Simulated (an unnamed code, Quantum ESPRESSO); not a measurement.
**NaTaTe3 (Pm-3m): zone-centre phonons**

Aim: the zone-centre modes of NaTaTe3 (Pm-3m).

Main program and level: Quantum ESPRESSO 8.0 development, patched; DFT LDA, scalar-relativistic, plane waves, PseudoDojo norm-conserving pseudopotentials.

The structure was built from a prototype and need not be the compound's stable phase.

### Step 1. Set-up

Symmetry: Pm-3m, No. 221, cubic system. The conventional cell has a = 5.529 Å, b = 5.529 Å, c = 5.529 Å, α = 90.00°, β = 90.00°, γ = 90.00°. Na has 12 Te at 3.91 Å nearest. Nearest to Ta lie 6 Te at 2.76 Å. Nearest to Te lie 2 Ta at 2.76 Å and 4 Na at 3.91 Å. Farther neighbours and most contacts between anions are not listed.

Structure file:

```cif
data_structure
_symmetry_space_group_name_H-M 'Pm-3m'
_symmetry_Int_Tables_number 221
_cell_length_a 5.5290
_cell_length_b 5.5290
_cell_length_c 5.5290
_cell_angle_alpha 90.000
_cell_angle_beta 90.000
_cell_angle_gamma 90.000
_cell_volume 169.02
loop_
_atom_site_label
_atom_site_type_symbol
_atom_site_symmetry_multiplicity
_atom_site_Wyckoff_symbol
_atom_site_fract_x
_atom_site_fract_y
_atom_site_fract_z
_atom_site_occupancy
Na1 Na 1 a 0.00000 0.00000 0.00000 1
Ta1 Ta 1 b 0.50000 0.50000 0.50000 1
Te1 Te 3 c 0.50000 0.50000 0.00000 1
```

### Step 2. A probe with smearing

A cheap run with smearing and empty bands tells whether the crystal has a gap, which decides between fixed occupations and smearing later on.

Input file probe.in:

```
&control
   calculation = 'scf'
   prefix = 'x'
   outdir = './tmp'
   pseudo_dir = './pseudo'
   tprnfor = .true.
   tstress = .true.
   verbosity = 'high'
/
&system
   ibrav = 1
   celldm(1) = 10.44829574
   nat = 5
   ntyp = 3
   ecutwfc = 88.0
   occupations = 'smearing'
   smearing = 'gaussian'
   degauss = 0.01
/
&electrons
   conv_thr = 1.0d-07
   mixing_beta = 0.7
   electron_maxstep = 100
/
ATOMIC_SPECIES
 Na     22.9898  Na.upf
 Ta    180.9479  Ta.upf
 Te    127.6000  Te.upf
ATOMIC_POSITIONS crystal
 Na     0.000000000   0.000000000   0.000000000
 Ta     0.500000000   0.500000000   0.500000000
 Te     0.500000000   0.500000000   0.000000000
 Te     0.500000000   0.000000000   0.500000000
 Te     0.000000000   0.500000000   0.500000000
K_POINTS automatic
 4 4 4 0 0 0
```

Started as:

```bash
OMP_NUM_THREADS=1 mpirun -n 4 pw.x -nk 4 -in probe.in > probe.out
```

The log of the run:

```text
[banners, grids, parts of the stress and lines that vanish by symmetry left out]
Program PWSCF v.8.0dev
     bravais-lattice index     =            1
     lattice parameter (alat)  =      10.4483  a.u.
[...]
kinetic-energy cutoff     =      88.0000  Ry
     charge density cutoff     =     352.0000  Ry
     scf convergence threshold =      1.0E-07
[...]
Exchange-correlation= SLA-PW-NOGX-NOGC
                           (   1   4   0   0   0   0   0)
[...]
48 Sym. Ops., with inversion, found
[...]
(     0          1          0      )
                  (     0          0          1      )
[...]
(  0.0000000  1.0000000  0.0000000 )
                  (  0.0000000  0.0000000  1.0000000 )
[...]
(     0         -1          0      )
                  (     0          0          1      )
[...]
( -1.0000000  0.0000000  0.0000000 )
                  (  0.0000000  1.0000000  0.0000000 )
[...]
number of k points=    10  Gaussian smearing, width (Ry)=  0.0100
[...]
End of self-consistent calculation
[...]
the Fermi energy is     7.1317 ev
!    total energy              =    -849.38489461 Ry
[...]
convergence has been achieved in   8 iterations
[...]
atom    1 type  1   force =     0.00000000    0.00000000    0.00000000
     atom    2 type  2   force =     0.00000000    0.00000000    0.00000000
     atom    3 type  3   force =     0.00000000    0.00000000    0.00000000
     atom    4 type  3   force =     0.00000000    0.00000000    0.00000000
     atom    5 type  3   force =     0.00000000    0.00000000    0.00000000
[...]
Total force =     0.000000     Total SCF correction =     0.000000
[...]
total   stress  (Ry/bohr**3)                   (kbar)     P=      -40.98
[...]
XML data file, charge density, pseudopotentials, collected wavefunctions

   JOB DONE.
```

Elapsed: 29 s, on 4 MPI ranks of Arm Neoverse V1, shared host; 1.9 min of CPU time.

Read from the output:

| Item | Value |
| --- | --- |
| volume per atom | 33.80 Å³ |
| pressure | -4.098 GPa |
| gap on the k-mesh | 0 eV |

No gap opens on this mesh, so smearing is kept; the start stands at -4.1 GPa.

### Step 3. Relaxing the cell and atoms

The relaxation runs at a cutoff a fifth above that of the response, since stress converges more slowly with the basis than frequencies do. Forces and stress are brought to rest with tight thresholds.

Input file relax.in:

```
&control
   calculation = 'vc-relax'
   prefix = 'x'
   outdir = './tmp'
   pseudo_dir = './pseudo'
   tprnfor = .true.
   tstress = .true.
   forc_conv_thr = 2.0d-05
   etot_conv_thr = 1.0d-07
   nstep = 40
/
&system
   ibrav = 1
   celldm(1) = 10.44829574
   nat = 5
   ntyp = 3
   ecutwfc = 106
   occupations = 'smearing'
   smearing = 'mv'
   degauss = 0.02
/
&electrons
   conv_thr = 1.0d-11
   mixing_beta = 0.7
   electron_maxstep = 100
/
&ions
/
&cell
   press_conv_thr = 0.2
/
ATOMIC_SPECIES
 Na     22.9898  Na.upf
 Ta    180.9479  Ta.upf
 Te    127.6000  Te.upf
ATOMIC_POSITIONS crystal
 Na     0.000000000   0.000000000   0.000000000
 Ta     0.500000000   0.500000000   0.500000000
 Te     0.500000000   0.500000000   0.000000000
 Te     0.500000000   0.000000000   0.500000000
 Te     0.000000000   0.500000000   0.500000000
K_POINTS automatic
 6 6 6 0 0 0
```

Started as:

```bash
OMP_NUM_THREADS=1 mpirun -n 4 pw.x -nk 4 -in relax.in > relax.out
```

The log of the run:

```text
[banners, grids, parts of the stress and lines that vanish by symmetry left out]
[banner, memory and clock lines left out]
Program PWSCF v.8.0dev

[...]
kinetic-energy cutoff     =     106.0000  Ry
     charge density cutoff     =     424.0000  Ry
     scf convergence threshold =      1.0E-11
[...]
energy convergence thresh.=      1.0E-07
     force convergence thresh. =      2.0E-05
     press convergence thresh. =      2.0E-01
     Exchange-correlation= SLA-PW-NOGX-NOGC
                           (   1   4   0   0   0   0   0)
[...]
48 Sym. Ops., with inversion, found
[...]
number of k points=    20  Marzari-Vanderbilt smearing, width (Ry)=  0.0200
[...]
c_bands: 2 eigenvalues not converged on the other pools
[...]
End of self-consistent calculation
[...]
the Fermi energy is     7.2083 ev
!    total energy              =    -849.37680983 Ry
[...]
convergence has been achieved in  10 iterations
[...]
atom    1 type  1   force =     0.00000000    0.00000000    0.00000000
     atom    2 type  2   force =     0.00000000    0.00000000    0.00000000
     atom    3 type  3   force =     0.00000000    0.00000000    0.00000000
     atom    4 type  3   force =     0.00000000    0.00000000    0.00000000
     atom    5 type  3   force =     0.00000000    0.00000000    0.00000000
     Total force =     0.000000     Total SCF correction =     0.000000
[...]
total   stress  (Ry/bohr**3)                   (kbar)     P=      -38.44
[...]
number of bfgs steps    =   0
[...]
CELL_PARAMETERS (alat= 10.44829574)
[...]
ATOMIC_POSITIONS (crystal)
Na               0.0000000000        0.0000000000        0.0000000000
Ta               0.5000000000        0.5000000000        0.5000000000
Te               0.5000000000        0.5000000000        0.0000000000
Te               0.5000000000        0.0000000000        0.5000000000
[...]
New effective cutoffs (rho, wfc):  429.43  107.40
[...]
End of self-consistent calculation
[...]
the Fermi energy is     7.4545 ev
!    total energy              =    -849.38199507 Ry
[...]
convergence has been achieved in   8 iterations
[...]
atom    1 type  1   force =     0.00000000    0.00000000    0.00000000
     atom    2 type  2   force =     0.00000000    0.00000000    0.00000000
     atom    3 type  3   force =     0.00000000    0.00000000    0.00000000
     atom    4 type  3   force =     0.00000000    0.00000000    0.00000000
     atom    5 type  3   force =     0.00000000    0.00000000    0.00000000
     Total force =     0.000000     Total SCF correction =     0.000000
[...]
total   stress  (Ry/bohr**3)                   (kbar)     P=      -30.09
[...]
number of bfgs steps    =   1
[...]
CELL_PARAMETERS (alat= 10.44829574)
[...]
ATOMIC_POSITIONS (crystal)
[...]
New effective cutoffs (rho, wfc):  438.03  109.55
[...]
End of self-consistent calculation
[...]
the Fermi energy is     7.8355 ev
!    total energy              =    -849.38715503 Ry
[...]
convergence has been achieved in  11 iterations
[...]
atom    1 type  1   force =     0.00000000    0.00000000    0.00000000
     atom    2 type  2   force =     0.00000000    0.00000000    0.00000000
     atom    3 type  3   force =     0.00000000    0.00000000    0.00000000
     atom    4 type  3   force =     0.00000000    0.00000000    0.00000000
[...]
Total force =     0.000000     Total SCF correction =     0.000000
[...]
total   stress  (Ry/bohr**3)                   (kbar)     P=      -15.83
[...]
number of bfgs steps    =   2
[...]
CELL_PARAMETERS (alat= 10.44829574)
[...]
ATOMIC_POSITIONS (crystal)
[...]
New effective cutoffs (rho, wfc):  447.47  111.91
[...]
End of self-consistent calculation
[...]
the Fermi energy is     8.2574 ev
!    total energy              =    -849.38883596 Ry
[...]
convergence has been achieved in  11 iterations
[...]
Total force =     0.000000     Total SCF correction =     0.000000
[...]
total   stress  (Ry/bohr**3)                   (kbar)     P=        1.89
[...]
number of bfgs steps    =   3
[...]
CELL_PARAMETERS (alat= 10.44829574)
[...]
ATOMIC_POSITIONS (crystal)
[...]
New effective cutoffs (rho, wfc):  446.47  111.66
[...]
End of self-consistent calculation
[...]
the Fermi energy is     8.2124 ev
!    total energy              =    -849.38885760 Ry
[...]
convergence has been achieved in   9 iterations
[...]
Total force =     0.000000     Total SCF correction =     0.000000
[...]
total   stress  (Ry/bohr**3)                   (kbar)     P=       -0.10
[...]
number of bfgs steps    =   4
[...]
CELL_PARAMETERS (alat= 10.44829574)
[...]
ATOMIC_POSITIONS (crystal)
[...]
New effective cutoffs (rho, wfc):  446.52  111.67
[...]
End of self-consistent calculation
[...]
the Fermi energy is     8.2145 ev
!    total energy              =    -849.38885766 Ry
[...]
convergence has been achieved in   6 iterations
[...]
atom    3 type  3   force =     0.00000000    0.00000000    0.00000000
     atom    4 type  3   force =     0.00000000    0.00000000    0.00000000
     atom    5 type  3   force =     0.00000000    0.00000000    0.00000000
     Total force =     0.000000     Total SCF correction =     0.000000
[...]
total   stress  (Ry/bohr**3)                   (kbar)     P=       -0.00
[...]
bfgs converged in   6 scf cycles and   5 bfgs steps
[...]
End of BFGS Geometry Optimization
     Final enthalpy           =    -849.3888576560 Ry
     File ./tmp/x.bfgs deleted, as requested
[...]
CELL_PARAMETERS (alat= 10.44829574)
[...]
ATOMIC_POSITIONS (crystal)
[...]
Te               0.5000000000        0.0000000000        0.5000000000
Te               0.0000000000        0.5000000000        0.5000000000
[...]
Final scf calculation at the relaxed structure.
[...]
kinetic-energy cutoff     =     106.0000  Ry
     charge density cutoff     =     424.0000  Ry
     scf convergence threshold =      1.0E-13
[...]
press convergence thresh. =      2.0E-01
     Exchange-correlation= SLA-PW-NOGX-NOGC
                           (   1   4   0   0   0   0   0)
[...]
48 Sym. Ops., with inversion, found
[...]
number of k points=    20  Marzari-Vanderbilt smearing, width (Ry)=  0.0200
[...]
End of self-consistent calculation
[...]
the Fermi energy is     8.2146 ev
!    total energy              =    -849.38876967 Ry
[...]
convergence has been achieved in  12 iterations
[...]
atom    1 type  1   force =     0.00000000    0.00000000    0.00000000
     atom    2 type  2   force =     0.00000000    0.00000000    0.00000000
     atom    3 type  3   force =     0.00000000    0.00000000    0.00000000
     atom    4 type  3   force =     0.00000000    0.00000000    0.00000000
     atom    5 type  3   force =     0.00000000    0.00000000    0.00000000
     Total force =     0.000000     Total SCF correction =     0.000000
[...]
total   stress  (Ry/bohr**3)                   (kbar)     P=       -0.05
[...]
XML data file, charge density, pseudopotentials, collected wavefunctions
```

Run time: 9.6 min. Hardware: 4 MPI ranks.

Step by step:

```
step  energy less that of the first step (eV)  largest force (eV/Å)  pressure (GPa)  volume (Å³)
   1                                   0.0000                0.0000           -3.84       169.02
   2                                  -0.0705                0.0000           -3.01       165.73
   3                                  -0.1408                0.0000           -1.58       160.87
   4                                  -0.1636                0.0000            0.19       155.81
   5                                  -0.1639                0.0000           -0.01       156.33
   6                                  -0.1639                0.0000            0.00       156.31
   7                                  -0.1627                0.0000           -0.01       156.31
```

```csv
"conventional cell, symmetrised",before,after,change
a (Å),5.529,5.387,-2.6 %
b (Å),5.529,5.387,-2.6 %
c (Å),5.529,5.387,-2.6 %
volume (Å³/atom),33.80,31.26,-7.5 %
```

Final coordinates:

```
CELL_PARAMETERS angstrom
5.38674 0.00000 0.00000
0.00000 5.38674 0.00000
0.00000 0.00000 5.38674
ATOMIC_POSITIONS crystal
Na 0.00000 0.00000 0.00000
Ta 0.50000 0.50000 0.50000
Te 0.50000 0.50000 0.00000
Te 0.50000 0.00000 0.50000
Te 0.00000 0.50000 0.50000
```

The last row of the table of steps is pw.x's closing run on a basis chosen anew for the final cell, so its energy can jump.

Read from the output:

```
volume per atom : 31.26 Å³
pressure        : -0.005 GPa
```

The volume changes by -7.5 % from the cell with which this run began.

### Step 4. Self-consistent run for the response

Perturbation theory inherits every error of the wavefunctions, so the threshold is set near the limit of the arithmetic. Smearing stays on, as the first look found no gap above 0.3 eV.

Input file scf.in:

```
&control
   calculation = 'scf'
   prefix = 'x'
   outdir = './tmp'
   pseudo_dir = './pseudo'
   tprnfor = .true.
   tstress = .true.
/
&system
   ibrav = 1
   celldm(1) = 10.1794663
   nat = 5
   ntyp = 3
   ecutwfc = 88.0
   occupations = 'smearing'
   smearing = 'mv'
   degauss = 0.02
/
&electrons
   conv_thr = 1.0d-12
   mixing_beta = 0.7
   electron_maxstep = 100
/
ATOMIC_SPECIES
 Na     22.9898  Na.upf
 Ta    180.9479  Ta.upf
 Te    127.6000  Te.upf
ATOMIC_POSITIONS crystal
 Na     0.000000000   0.000000000   0.000000000
 Ta     0.500000000   0.500000000   0.500000000
 Te     0.500000000   0.500000000   0.000000000
 Te     0.500000000   0.000000000   0.500000000
 Te     0.000000000   0.500000000   0.500000000
K_POINTS automatic
 6 6 6 0 0 0
```

Started as:

```bash
OMP_NUM_THREADS=1 mpirun -n 4 pw.x -nk 4 -in scf.in > scf.out
```

The log of the run:

```text
[banners, grids, parts of the stress and lines that vanish by symmetry left out]
[banner, memory and clock lines left out]
Program PWSCF v.8.0dev

[...]
kinetic-energy cutoff     =      88.0000  Ry
     charge density cutoff     =     352.0000  Ry
     scf convergence threshold =      1.0E-12
[...]
Exchange-correlation= SLA-PW-NOGX-NOGC
                           (   1   4   0   0   0   0   0)
[...]
48 Sym. Ops., with inversion, found
[...]
number of k points=    20  Marzari-Vanderbilt smearing, width (Ry)=  0.0200
[...]
End of self-consistent calculation
[...]
the Fermi energy is     8.2147 ev
!    total energy              =    -849.38850016 Ry
[...]
convergence has been achieved in  11 iterations
[...]
atom    1 type  1   force =     0.00000000    0.00000000    0.00000000
     atom    2 type  2   force =     0.00000000    0.00000000    0.00000000
     atom    3 type  3   force =     0.00000000    0.00000000    0.00000000
     atom    4 type  3   force =     0.00000000    0.00000000    0.00000000
     atom    5 type  3   force =     0.00000000    0.00000000    0.00000000
     Total force =     0.000000     Total SCF correction =     0.000000
[...]
total   stress  (Ry/bohr**3)                   (kbar)     P=        0.06
[...]
XML data file, charge density, pseudopotentials, collected wavefunctions
```

The job ended after 58 s (4 MPI ranks; 3.9 min of CPU time).

Read from the output:

```
pressure : 0.006000 GPa
```

The cell stands at 0.0060 GPa, close enough for phonons.

(Continued in part 2 of 3.)

[Host names and launcher messages were left out of these logs when they were recorded.]

[Logs are printed without paths, hosts, clocks, repeated set-up lines and the standing remarks that a program may print on its own settings, such as how far it seeks lower states.]

[Hosts, paths, dates, database ids (printed as entryN), source tags and the programs' standing remarks are cut or masked in the printed files.]
